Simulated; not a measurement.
## Moving the knobs of a GW run on InSe (GaSe-type monolayer)

A base run on InSe (GaSe-type monolayer), then changed inputs.

Calculated with an electronic-structure code; G0W0 on PBE, plane waves, PAW; PAW set soft_1.

In doubt: GW ran without a cut-off Coulomb interaction for the vacuum (step 4), so the values of those runs are not to be relied on.

**1. Set-up**

The cell holds 4 atoms: 2 In and 2 Se. Cell: a = 4.085 Å, b = 4.085 Å, c = 33.900 Å, α = 90.0°, β = 90.0°, γ = 120.0°. Vacuum lies along c.

Coordinates:

```cif
data_structure
_symmetry_space_group_name_H-M 'P 1'
_symmetry_Int_Tables_number 1
_cell_length_a 4.0851
_cell_length_b 4.0851
_cell_length_c 33.9000
_cell_angle_alpha 90.000
_cell_angle_beta 90.000
_cell_angle_gamma 120.000
_cell_volume 489.93
loop_
_atom_site_label
_atom_site_type_symbol
_atom_site_fract_x
_atom_site_fract_y
_atom_site_fract_z
_atom_site_occupancy
In1 In 0.33333 0.66667 0.54166 1
In2 In 0.33333 0.66667 0.45834 1
Se3 Se 0.66667 0.33333 0.57925 1
Se4 Se 0.66667 0.33333 0.42075 1
```

The structure was relaxed with PBE. The runs that relaxed it are not among those shown. The Coulomb interaction is cut off across the vacuum.

**2. The base run: 3×3×1 mesh, 596 empty bands, screening to 66 eV, PAW set soft_1 files**

Now the one-shot GW correction: screening in the RPA, then the self-energy of the levels asked for. This step takes PAW set soft_1 files.

input.yaml

```yaml
crystal:
  lattice:
    - [4.0850824946, 0.0, 0.0]
    - [-2.0425412473, 3.5377852169, 0.0]
    - [0.0, 0.0, 33.9]
  atoms:
    - { symbol: In, position: [0.3333333333, 0.6666666667, 0.5416640231] }
    - { symbol: In, position: [0.3333333333, 0.6666666667, 0.4583359769] }
    - { symbol: Se, position: [0.6666666667, 0.3333333333, 0.5792476099] }
    - { symbol: Se, position: [0.6666666667, 0.3333333333, 0.4207523901] }
  periodic: [true, true, false]
kpoints:
  mp_grid: { grid: [3, 3, 1] }
hamiltonian:
  xc: pbe
  pseudopotentials: { kind: paw, paw: { folder: soft_1 } }
scf:
  occupations: { method: fixed }
gw:
  n_empty_bands: 596
  ecut_chi: 66.0
  qp_bands: [v2, c2]
  qp_kpoints: band_edges
  screening: { model: contour_deformation }
```

Command:

```
$ dft run input.yaml --threads 2 --pin off --max-ram 73728MiB --backend cuda --events-out ev --progress --plain --runs-dir out --devices 1 --max-vram 13GiB
```

Numbers of over 12 decimals in the logs are rounded to 6 here.

The log of the run:

```text
GPUs: using 1 of 1 available (devices: 1).
Engine: dft, x86_64-unknown-linux-gnu
Pseudopotentials: kind: paw
Pseudopotential: In, paw, valence charge 13, recommended cutoff 420 eV (normal), soft_1/In.paw
Pseudopotential: Se, paw, valence charge 16, recommended cutoff 420 eV (normal), soft_1/Se.paw
Functional definition: PBE
  parameter kappa = 0.804
  parameter beta = 0.066725
  exchange = pbe_x(kappa = kappa, mu = beta*pi^2/3)
  correlation = pbe_c(beta = beta)
device memory: the entry about to start is reckoned to put 3.0 GiB on a device that reports 47.8 GiB free (of which the cap on the GPU budget leaves the run 13.0 GiB)
GPU FFT provider: cuFFT
GPU libraries: cuBLAS 13.8.2, cuFFT 12.4.0, cuSOLVER 12.3.4
Crystal: 4 atoms, lattice volume = 489.928 Å³
Basis set: ecut = 420 eV, 9533 PW (Γ)
Bands: 35, of which v1, the nominal top of the filled ones, is band 29 counted from 1 (28 counted from 0)
Symmetry: 12 space group operations
Space group: P-6m2 (ITA 187), of the structure as read, at distance tolerance 7.9e-5 Å
k-points: 3 of 9 (time reversal used)
Non-local potential: In, projectors of the file, l = 0: 2, l = 1: 2, l = 2: 2, l = 3: 1
Non-local potential: Se, projectors of the file, l = 0: 2, l = 1: 2, l = 2: 3, l = 3: 1
PAW form: soft (Blöchl's): semilocal exchange-correlation on the pseudo side does not see the compensation charge
PAW one-centre angular grid: In, 590 points (default); XC on 64 Gauss nodes
PAW one-centre angular grid: Se, 590 points (default); XC on 64 Gauss nodes
Initial density: superposition of atomic densities (neutral atoms: chi_scale 0, normalization atom)
Initial wavefunctions: pseudopotential atomic-orbital guess
GPU buffer pool allocated for 216000 grid points (all kernels)
GPU transforms: local potential and band sums: pruned to the plane-wave sphere, on 27×27×225
Functional: x = pbe(κ = 0.804, μ = 0.219515), c = pbe(β = 0.066725)
SCF iter   1: F=—  HF=-22136.330753 eV  |F-HF|=—  |Δ(HF+E_count)|=         —  Δρ=1.50e-2  dr2=2.28e0  ethr=3.10e-3  ⟨swp⟩=6.3  Hψ=425  notcnv=0  defer=12
preconditioner: auto → Resta (q_TF=auto, 1.912 Å⁻¹)  ε∞=1.6  [insulator: Δε(μ)=1.618 eV  Ē_g=13.507 eV  n_scr=62 (ndim 8)  ℏωp=10.3 eV  f_vac=0.731  ε∞_Penn≈1.6  vacuum switching on, ρ_ref=1.3e-2 e/Å³]
SCF iter   2: F=—  HF=-22135.917874 eV  |F-HF|=—  |Δ(HF+E_count)|=   4.13e-1  Δρ=8.01e-3  dr2=8.59e-1  ethr=3.10e-3  ⟨swp⟩=4.3  Hψ=213  notcnv=0  defer=12
SCF iter   3: F=—  HF=-22135.804662 eV  |F-HF|=—  |Δ(HF+E_count)|=   1.13e-1  Δρ=4.61e-3  dr2=1.54e-1  ethr=1.48e-3  ⟨swp⟩=4.0  Hψ=172  notcnv=0  defer=12
SCF iter   4: F=—  HF=-22135.795711 eV  |F-HF|=—  |Δ(HF+E_count)|=   8.95e-3  Δρ=1.86e-3  dr2=2.10e-2  ethr=2.66e-4  ⟨swp⟩=3.0  Hψ=150  notcnv=0  defer=12
[...]
device memory: the entry about to start is reckoned to put 1.3 GiB on a device that reports 40.2 GiB free (of which the cap on the GPU budget leaves the run 13.0 GiB)
NSCF: frozen V_eff on 1 k-points
SCF converged after 9 iterations
Free energy (F): -22135.795651 eV
Harris-Foulkes:  -22135.795651 eV  (|F-HF|=4.14e-8)
Internal energy: -22135.795651 eV  (E = F + TS)
E sigma→0 (E₀):  -22135.795651 eV
Fermi energy:    -5.932287 eV
--- Per-component energies (eV) ---
  E_band       = -1628.692097
  E_kinetic    = 657.063060
  E_local      = -132211.027232  (includes V_loc(G=0)·N_el)
  E_nonlocal   = -54.388296
  E_hartree    = 65634.521344
  E_xc         = -454.874725
  E_vxc        = -357.788729  (∫ρ·V_xc dr)
  E_paw        = -12679.370222  (= ΣΔE_a)
  E_vpaw       = -931.610699  (= ΣTr[D̂ρ^β])
  E_aug_tail   = -0.000463  (compensation charges beyond the density's cutoff)
  E_ewald      = 56972.280883
  E_smearing   = -0.000000  (= −TS)
  E_closure    = -0.000000  (closes the sum)
  Σ components = -22135.795651   (vs F -22135.795651, Δ=0.00e0)
--- Band table (eV) ---
  k-point 0: bands = [... 25 lower, -6.4299, -6.3559, -6.3559, -5.9323, -4.4725, -3.2585, -1.0114 (-1.0114°), -1.0114 (-1.0114°), ... 2 higher]
  k-point 1: bands = [... 25 lower, -7.5466, -7.2158, -7.0607, -6.2263, -3.4295, -3.4158, -1.4129, -1.1783, ... 2 higher]
  k-point 2: bands = [... 25 lower, -8.5901, -7.5840, -7.1344, -6.9453, -3.2760, -2.9179, -1.8722, -0.8247, ... 2 higher]
  ° read free of the cell's end (the report's vacuum.weakly_bound_levels)
--- G₀W₀: contour deformation, 7 samples at zero and on the imaginary axis and 1 off it, 9 q-points, 596 empty bands' worth ---
  eigenvalues of the whole cell's RPA ε∞ on this k-mesh (on a slab, of 1 + 4πα/V) = 1.2089, 3.9322, 3.9322; static W/v taken at q = 0 is 0.428865
  gw.qp_kpoints: band_edges: 2 of 3 stored k-points solved, in 1 pass; an edge of the gap read off the rows below is read off those points alone
    valence top: of the k-points left out ik 2 came nearest to being solved in a further pass, in band 29 (counted from 1, as in the quasiparticle table): it holds the edge there only if its correction is more favourable than any solved in that band by at least 1.013 eV; those differ by 0.116 eV
    conduction bottom: of the k-points left out ik 2 came nearest to being solved in a further pass, in band 30 (counted from 1, as in the quasiparticle table): it holds the edge there only if its correction is more favourable than any solved in that band by at least 1.144 eV; those differ by 0.053 eV
    ik  band        ε_KS         Σx   Σc(E_QP)       V_xc       Z   E_QP_lin       E_QP  E_QP is
     0    28     -6.3559   -18.1439     2.1965   -15.4994  0.7091    -6.8121    -6.8039  root
     0    29     -5.9323   -14.8120     1.2262   -13.2960  0.7237    -6.2247    -6.2221  root
     0    30     -4.4725    -9.8276    -3.0830   -13.1876  0.7429    -4.1933    -4.1955  root
     0    31     -3.2585    -7.7515    -3.7997   -11.9395  0.7235    -2.8834    -2.8702  root
     1    28     -7.0607   -17.5283     2.3311   -14.7052  0.7009    -7.5643    -7.5526  root
     1    29     -6.2263   -15.3724     1.4640   -13.5031  0.7226    -6.6373    -6.6316  root
     1    30     -3.4295    -6.8599    -3.4681   -10.5525  0.7480    -3.2033    -3.2050  root
     1    31     -3.4158   -10.1999    -3.4215   -14.0410  0.7383    -2.9902    -2.9962  root
```

Run time: 17 s. Hardware: 1 × NVIDIA H100 80GB HBM3 (shared by 6 runs) with 2 threads of AMD EPYC 7R13 (Zen 3), shared host; peak memory 1.8 GiB; 16 s of CPU time.

In the SCF lines HF is the Harris–Foulkes energy and dr2 the Hartree energy of the density residual, in eV; the loop may stop once dr2 is under the threshold and the program's other checks hold. Hψ counts applications of the Hamiltonian.

This step gave:

* bands summed: 625
* plane waves in the screening matrix: 615
* q-points in the mesh: 9
* G0W0 gap on the mesh: 2.027 eV
* k of the valence top: 0, 0, 0
* k of the conduction bottom: 0, 0, 0
* starting gap on the mesh: 1.460 eV
* Z at the valence top: 0.7237
* Z at the conduction bottom: 0.7429
* least direct G0W0 gap on the computed points: 2.027 eV

The gap on the mesh goes from 1.46 eV to 2.03 eV, a correction of +0.57 eV. Between the two edge states, bare exchange in place of the xc potential would open the gap by 4.88 eV, and correlation takes back 4.31 eV.

**3. Variant: taller cell**

The cell differs from the one that the last finished run ended in (c 33.900 → 45.900 Å).

input.yaml, the sections that differ from step 2:

```yaml
crystal:
  lattice:
    - [4.0850824946, 0.0, 0.0]
    - [-2.0425412473, 3.5377852169, 0.0]
    - [0.0, 0.0, 45.9]
  atoms:
    - { symbol: In, position: [0.3333333333, 0.6666666667, 0.530771468] }
    - { symbol: In, position: [0.3333333333, 0.6666666667, 0.469228532] }
    - { symbol: Se, position: [0.6666666667, 0.3333333333, 0.5585292805] }
    - { symbol: Se, position: [0.6666666667, 0.3333333333, 0.4414707195] }
  periodic: [true, true, false]
gw:
  n_empty_bands: 807
  ecut_chi: 66.0
  qp_bands: [v2, c2]
  qp_kpoints: band_edges
  screening: { model: contour_deformation }
# kpoints, hamiltonian, scf: as in step 2
```

The log of the run:

```text
GPUs: using 1 of 1 available (devices: 1).
[...]
GPU FFT provider: cuFFT
GPU libraries: cuBLAS 13.8.2, cuFFT 12.4.0, cuSOLVER 12.3.4
Crystal: 4 atoms, lattice volume = 663.353 Å³
Basis set: ecut = 420 eV, 12897 PW (Γ)
Bands: 35, of which v1, the nominal top of the filled ones, is band 29 counted from 1 (28 counted from 0)
[... 1 set-up line as in the run before ...]
[...]
k-points: 3 of 9 (time reversal used)
[...]
GPU buffer pool allocated for 288000 grid points (all kernels)
[...]
SCF iter   1: F=—  HF=-22136.330020 eV  |F-HF|=—  |Δ(HF+E_count)|=         —  Δρ=1.29e-2  dr2=2.27e0  ethr=3.10e-3  ⟨swp⟩=6.3  Hψ=418  notcnv=0  defer=12
[...]
SCF iter   9: F=-22135.795666 eV  HF=-22135.795666 eV  |F-HF|=5.02e-10  |Δ(HF+E_count)|=   1.32e-7  Δρ=9.43e-7  dr2=7.05e-9  ethr=1.72e-10  ⟨swp⟩=3.0  Hψ=247  notcnv=0
SCF 1 converged in 9 iterations: F = -22135.795666 eV  dr2 = 7.05e-9
[...]
NSCF: frozen V_eff on 3 k-points
[...]
G₀W₀ screening: q 1/3
[... further progress lines ...]
[...]
SCF converged after 9 iterations
Free energy (F): -22135.795666 eV
[...]
Internal energy: -22135.795666 eV  (E = F + TS)
E sigma→0 (E₀):  -22135.795666 eV
Fermi energy:    -5.932258 eV
[...]
--- Band table (eV) ---
  k-point 0: bands = [... 25 lower, -6.4299, -6.3558, -6.3558, -5.9323, -4.4725, -3.2585, -1.0115 (-1.0115°), -1.0115 (-1.0115°), ... 2 higher]
  k-point 1: bands = [... 25 lower, -7.5466, -7.2157, -7.0607, -6.2262, -3.4294, -3.4158, -1.4129, -1.1783, ... 2 higher]
  k-point 2: bands = [... 25 lower, -8.5901, -7.5839, -7.1344, -6.9453, -3.2759, -2.9179, -1.8722, -0.8247, ... 2 higher]
  ° read free of the cell's end (the report's vacuum.weakly_bound_levels)
[...]
0    28     -6.3558   -18.1439     2.1944   -15.4993  0.7091    -6.8142    -6.8059  root
     0    29     -5.9323   -14.8120     1.2269   -13.2960  0.7236    -6.2240    -6.2213  root
     0    30     -4.4725    -9.8278    -3.0840   -13.1878  0.7429    -4.1944    -4.1965  root
     0    31     -3.2585    -7.7515    -3.8013   -11.9396  0.7235    -2.8848    -2.8717  root
     1    28     -7.0607   -17.5282     2.3291   -14.7052  0.7009    -7.5663    -7.5546  root
     1    29     -6.2262   -15.3724     1.4642   -13.5031  0.7226    -6.6370    -6.6313  root
     1    30     -3.4294    -6.8600    -3.4694   -10.5525  0.7480    -3.2046    -3.2063  root
     1    31     -3.4158   -10.2000    -3.4231   -14.0410  0.7383    -2.9919    -2.9978  root
```

Elapsed: 19 s, on 1 × NVIDIA H100 80GB HBM3 (shared by 6 runs) with 2 threads; peak memory 2.2 GiB.

The G0W0 gap on the mesh is 2.025 eV.

Against the base:

```csv
setting,base,variant
empty bands,596,807
cell height (Å),33.9,45.9
```

```csv
quantity,variant,base
starting gap on the mesh,1.460,1.460
G0W0 gap on the mesh,2.025,2.027
least direct G0W0 gap on the computed points,2.025,2.027
Z at the valence top,0.724,0.724
Z at the conduction bottom,0.743,0.743
```

**4. Variant: repeated sheets, Coulomb interaction not cut**

The cell differs from the one that the last finished run ended in (c 45.900 → 17.400 Å).

input.yaml, the sections that differ from step 3:

```yaml
crystal:
  lattice:
    - [4.0850824946, 0.0, 0.0]
    - [-2.0425412473, 3.5377852169, 0.0]
    - [0.0, 0.0, 17.4]
  atoms:
    - { symbol: In, position: [0.3333333333, 0.6666666667, 0.5811730105] }
    - { symbol: In, position: [0.3333333333, 0.6666666667, 0.4188269895] }
    - { symbol: Se, position: [0.6666666667, 0.3333333333, 0.6543962055] }
    - { symbol: Se, position: [0.6666666667, 0.3333333333, 0.3456037945] }
  periodic: [true, true, true]
gw:
  n_empty_bands: 306
  ecut_chi: 66.0
  qp_bands: [v2, c2]
  qp_kpoints: band_edges
  screening: { model: contour_deformation }
# kpoints, hamiltonian, scf: as in step 3
```

The log of the run:

```text
GPUs: using 1 of 1 available (devices: 1).
[...]
GPU FFT provider: cuFFT
GPU libraries: cuBLAS 13.8.2, cuFFT 12.4.0, cuSOLVER 12.3.4
Crystal: 4 atoms, lattice volume = 251.467 Å³
Basis set: ecut = 420 eV, 4895 PW (Γ)
Bands: 35, of which v1, the nominal top of the filled ones, is band 29 counted from 1 (28 counted from 0)
[... 1 set-up line as in the run before ...]
[...]
k-points: 3 of 9 (time reversal used)
[...]
GPU buffer pool allocated for 108000 grid points (all kernels)
[...]
SCF iter   1: F=—  HF=-22136.330995 eV  |F-HF|=—  |Δ(HF+E_count)|=         —  Δρ=2.10e-2  dr2=2.29e0  ethr=3.10e-3  ⟨swp⟩=5.0  Hψ=386  notcnv=0  defer=12
[...]
SCF iter   9: F=-22135.795746 eV  HF=-22135.795746 eV  |F-HF|=1.03e-9  |Δ(HF+E_count)|=   2.25e-7  Δρ=1.18e-6  dr2=4.29e-9  ethr=1.72e-10  ⟨swp⟩=11.0  Hψ=392  notcnv=0
SCF 1 converged in 9 iterations: F = -22135.795746 eV  dr2 = 4.29e-9
[...]
G₀W₀ screening: q 1/3
[... further progress lines ...]
[...]
SCF converged after 9 iterations
Free energy (F): -22135.795746 eV
[...]
Internal energy: -22135.795746 eV  (E = F + TS)
E sigma→0 (E₀):  -22135.795746 eV
Fermi energy:    -0.187182 eV
[...]
--- Band table (eV) ---
  k-point 0: bands = [... 25 lower, -0.6848, -0.6107, -0.6107, -0.1872, 1.2728, 2.4865, 4.7337, 4.7337, ... 2 higher]
  k-point 1: bands = [... 25 lower, -1.8014, -1.4706, -1.3156, -0.4811, 2.3156, 2.3294, 4.3326, 4.5666, ... 2 higher]
  k-point 2: bands = [... 25 lower, -2.8450, -1.8388, -1.3892, -1.2001, 2.4692, 2.8272, 3.8729, 4.9205, ... 2 higher]
[...]
0    28     -0.6107   -18.1808     2.2907   -15.4993  0.7119    -1.0071    -1.0014  root
     0    29     -0.1872   -15.1648     1.4537   -13.2954  0.7260    -0.6082    -0.6028  root
     0    30      1.2728    -9.5736    -3.2212   -13.1896  0.7456     1.6718     1.6676  root
     0    31      2.4865    -7.7150    -3.8448   -11.9386  0.7253     2.8475     2.8652  root
     1    28     -1.3156   -17.5778     2.4283   -14.7052  0.7035    -1.7685    -1.7597  root
     1    29     -0.4811   -15.5913     1.6360   -13.5031  0.7251    -0.9400    -0.9332  root
     1    30      2.3156    -6.8003    -3.5318   -10.5518  0.7509     2.5369     2.5353  root
     1    31      2.3294   -10.0386    -3.5194   -14.0413  0.7410     2.8200     2.8126  root
```

It took 7.9 s on 1 × NVIDIA H100 80GB HBM3 (shared by 6 runs) with 2 threads; peak memory 1.2 GiB; 7.8 s of CPU time.

Against the base:

```csv
setting,base,variant
empty bands,596,306
cell height (Å),33.9,17.4
Coulomb cut-off,across the vacuum,none
```

```csv
quantity,variant,base
starting gap on the mesh,1.460,1.460
G0W0 gap on the mesh,2.270,2.027
least direct G0W0 gap on the computed points,2.270,2.027
Z at the valence top,0.726,0.724
Z at the conduction bottom,0.746,0.743
```

**5. Outcome**

| Property | Result |
| --- | --- |
| base | 2.03 eV, 17 s |
| taller cell | 2.02 eV, 19 s |
| repeated sheets, Coulomb interaction not cut | 2.27 eV, 7.9 s |

Taller cell: the gap moves by −0.002 eV. The variant differs from the base in empty bands and cell height together, so the change can't be laid to one of them. Repeated sheets, Coulomb interaction not cut: the gap moves by +0.24 eV and the time by a factor of 0.48; such settings are too crude to quote. The variant differs from the base in empty bands, cell height and Coulomb cut-off together, so the change can't be laid to one of them. All runs here use a coarse mesh and modest cutoffs; they test settings and are not final values. The mesh in the plane is coarse for a sheet; gap and any exciton binding can still move on denser ones. The many-body steps are scalar-relativistic: spin-orbit coupling is not in them.

[Paths, hosts, dates, memory and timing lines, banners, echoed tables and standing remarks are left out of the program output.]

[Logs are printed without paths, hosts, clocks, repeated set-up lines and the standing remarks that a program may print on its own settings, such as how far it seeks lower states.]

[Runs of the session that timed out or met a known fault of the program may be left out.]

[Cells called generated may have been cut or substituted from an entry of the Crystallography Open Database or the Materials Project.]

[Hosts, paths, dates, database ids (printed as entryN), source tags and the programs' standing remarks are cut or masked in the printed files.]
